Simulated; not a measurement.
Entries from a set of simulations; values are calculated unless marked as measured.

```xyz
10
Lattice="4.050 0.000 0.000 0.000 4.050 0.000 0.000 0.000 25.100" Properties=species:S:1:pos:R:3 subject="Simulated STM of Ni monolayer on Al(100), started antiferromagnetic" method="plane-wave DFT, PBE, built-in PAW; Tersoff-Hamann images (and 1 further level or step)" program="unnamed code" settings_of_one_run="cutoff 420 eV, 16×16×1 k-mesh, smearing width 0.05 eV, collinear spin, surface Ni monolayer on Al(100), started antiferromagnetic, biases (-0.3, -1, -2, 0.3, 1, 2) V, heights (2.5, 4) Å, starting moments 0 0 0 0 0 0 0 0 3 -3 μB" cost="4 runs, 41 min in all on 2 threads of Arm Neoverse N1, shared host (the runs of this entry)" notes="The program’s warnings: given moment on shells, seeded moment not kept and xc potential rough in thin density. The in-plane cell was held at the value typed in, not relaxed." work_function="4.24 eV" filled_states_sample_bias_minus_0p3_v_setpoint_the_mean_density_at_2p5_a="corrugation 0.29 Å, highest over Ni" filled_states_sample_bias_minus_0p3_v_setpoint_the_mean_density_at_4_a="corrugation 0.072 Å, highest over Ni" filled_states_sample_bias_minus_1_v_setpoint_the_mean_density_at_2p5_a="corrugation 0.32 Å, highest over Ni" filled_states_sample_bias_minus_1_v_setpoint_the_mean_density_at_4_a="corrugation 0.085 Å, highest over Ni" filled_states_sample_bias_minus_2_v_setpoint_the_mean_density_at_2p5_a="corrugation 0.19 Å, highest over Ni" filled_states_sample_bias_minus_2_v_setpoint_the_mean_density_at_4_a="corrugation 0.037 Å, highest over Ni" empty_states_sample_bias_plus_0p3_v_setpoint_the_mean_density_at_2p5_a="corrugation 0.17 Å, highest over Ni" empty_states_sample_bias_plus_0p3_v_setpoint_the_mean_density_at_4_a="corrugation 0.024 Å, highest over Ni" empty_states_sample_bias_plus_1_v_setpoint_the_mean_density_at_2p5_a="corrugation 0.17 Å, highest over Ni" empty_states_sample_bias_plus_1_v_setpoint_the_mean_density_at_4_a="corrugation 0.025 Å, highest over Ni" empty_states_sample_bias_plus_2_v_setpoint_the_mean_density_at_2p5_a="corrugation 0.21 Å, highest over Ni" empty_states_sample_bias_plus_2_v_setpoint_the_mean_density_at_4_a="corrugation 0.040 Å, highest over Ni"
Al    0.000    0.000    8.500
Al    2.025    2.025    8.500
Al    0.000    2.025   10.525
Al    2.025    0.000   10.525
Al    0.000    0.000   12.608
Al    2.025    2.025   12.608
Al    0.000    2.025   14.697
Al    2.025    0.000   14.697
Ni    0.000    0.000   15.982
Ni    2.025    2.025   15.982
```

```xyz
10
Lattice="4.580 0.000 0.000 1.145 1.983 0.000 0.000 0.000 24.177" Properties=species:S:1:pos:R:3 subject="Simulated STM of Cr monolayer on Be(0001), started ferromagnetic" method="plane-wave DFT, PBE, built-in PAW; Tersoff-Hamann images (and 1 further level or step)" program="unnamed code" settings_of_one_run="cutoff 420 eV, 18×30×1 k-mesh, Fermi-Dirac occupations, smearing width 0.05 eV, collinear spin, surface Cr monolayer on Be(0001), started ferromagnetic, biases (-0.05, -0.4, -1.2, 0.05, 0.4, 1.2) V, heights (3, 5) Å, starting moments 0 0 0 0 0 0 0 0 3 3 μB" cost="4 runs, 33 min in all on 2 threads of Arm Neoverse N1, shared host (the runs of this entry)" notes="The program’s warnings: seeded moment not kept, symmetry narrowed by mesh and xc potential rough in thin density. Windows of 0.1 eV or less hold few states of the mesh, so their images are sensitive to sampling. The in-plane cell was held at the value typed in, not relaxed." work_function="5.69 eV" filled_states_sample_bias_minus_0p05_v_setpoint_the_mean_density_at_3_a="corrugation 0.17 Å, highest 1.1 Å off the nearest upper atom (Cr)" filled_states_sample_bias_minus_0p05_v_setpoint_the_mean_density_at_5_a="corrugation 0.032 Å, highest 1.1 Å off the nearest upper atom (Cr)" filled_states_sample_bias_minus_0p4_v_setpoint_the_mean_density_at_3_a="corrugation 0.037 Å, highest 1.2 Å off the nearest upper atom (Cr)" filled_states_sample_bias_minus_0p4_v_setpoint_the_mean_density_at_5_a="corrugation 0.0046 Å, too flat to name a site" filled_states_sample_bias_minus_1p2_v_setpoint_the_mean_density_at_3_a="corrugation 0.0019 Å, too flat to name a site" filled_states_sample_bias_minus_1p2_v_setpoint_the_mean_density_at_5_a="corrugation 0.0012 Å, too flat to name a site" empty_states_sample_bias_plus_0p05_v_setpoint_the_mean_density_at_3_a="corrugation 0.082 Å, highest 1.1 Å off the nearest upper atom (Cr)" empty_states_sample_bias_plus_0p05_v_setpoint_the_mean_density_at_5_a="corrugation 0.0095 Å, too flat to name a site" empty_states_sample_bias_plus_0p4_v_setpoint_the_mean_density_at_3_a="corrugation 0.048 Å, highest over Be" empty_states_sample_bias_plus_0p4_v_setpoint_the_mean_density_at_5_a="corrugation 0.0063 Å, too flat to name a site" empty_states_sample_bias_plus_1p2_v_setpoint_the_mean_density_at_3_a="corrugation 0.080 Å, highest over Cr" empty_states_sample_bias_plus_1p2_v_setpoint_the_mean_density_at_5_a="corrugation 0.018 Å, highest over Cr"
Be    0.000    0.000    8.500
Be    2.290    0.000    8.500
Be    2.290    1.322   10.294
Be    4.580    1.322   10.294
Be    0.000    0.000   12.104
Be    2.290    0.000   12.104
Be    2.290    1.322   13.929
Be    4.580    1.322   13.929
Cr    0.000    0.000   15.937
Cr    2.290    0.000   15.937
```

[Logs are printed without paths, hosts, clocks, repeated set-up lines and the standing remarks that a program may print on its own settings, such as how far it seeks lower states.]

[Hosts, paths, dates, database ids (printed as entryN), source tags and the programs' standing remarks are cut or masked in the printed files.]
